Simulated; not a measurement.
# Settings and their price: twisted 2H-WS2 double bilayer, 38.21° (84 atoms)

The cell holds 84 atoms: 28 W and 56 S. Its edges and angles: a = 8.347 Å, b = 8.347 Å, c = 38.210 Å, α = 90.0°, β = 90.0°, γ = 120.0°. It derives from WS2 (2H-WS2). 2H-WS2 (a = 3.155 Å) under 2H-WS2 (a = 3.155 Å), double bilayer, commensurate cell of 7 unit cells a layer, twist 38.21 deg; facing planes 3.15, 3.36, 3.14 Å apart; 16 Å of vacuum; layers as built, displaced by a Gaussian of 0.01 Å. Regions: layer 1, 21 atoms (7 W and 14 S); layer 2, 21 atoms (7 W and 14 S); layer 3, 21 atoms (7 W and 14 S); layer 4, 21 atoms (7 W and 14 S). Vacuum lies along c.

Geometry: as built.

Reference run: Kohn-Sham DFT, PBE+D3(BJ), PAW (set soft_2), plane waves, cutoff 420 eV, k-mesh 3×3×1, gaussian smearing of 0.05 eV.

* r.m.s. force component: 0.2214 eV/Å
* gap (highest filled to lowest empty level): 1.409 eV
* SCF cycles: 11
* time: 11 min on 4 threads of Arm Neoverse V2, shared host

Variants, in no order:
A. functional RPBE+D3(BJ)
B. support functions low
C. Γ point alone

Q: Order the variants from the smallest to the largest r.m.s. change of the forces.

B, C, A.

| variant | Δ force, r.m.s. (meV/Å) | share of r.m.s. force (%) |
| --- | --- | --- |
| B. support functions low | 1.07 | 0.483 |
| C. Γ point alone | 18.9 | 8.54 |
| A. functional RPBE+D3(BJ) | 245 | 111 |

[Hosts, paths, dates, database ids (printed as entryN), source tags and the programs' standing remarks are cut or masked in the printed files.]
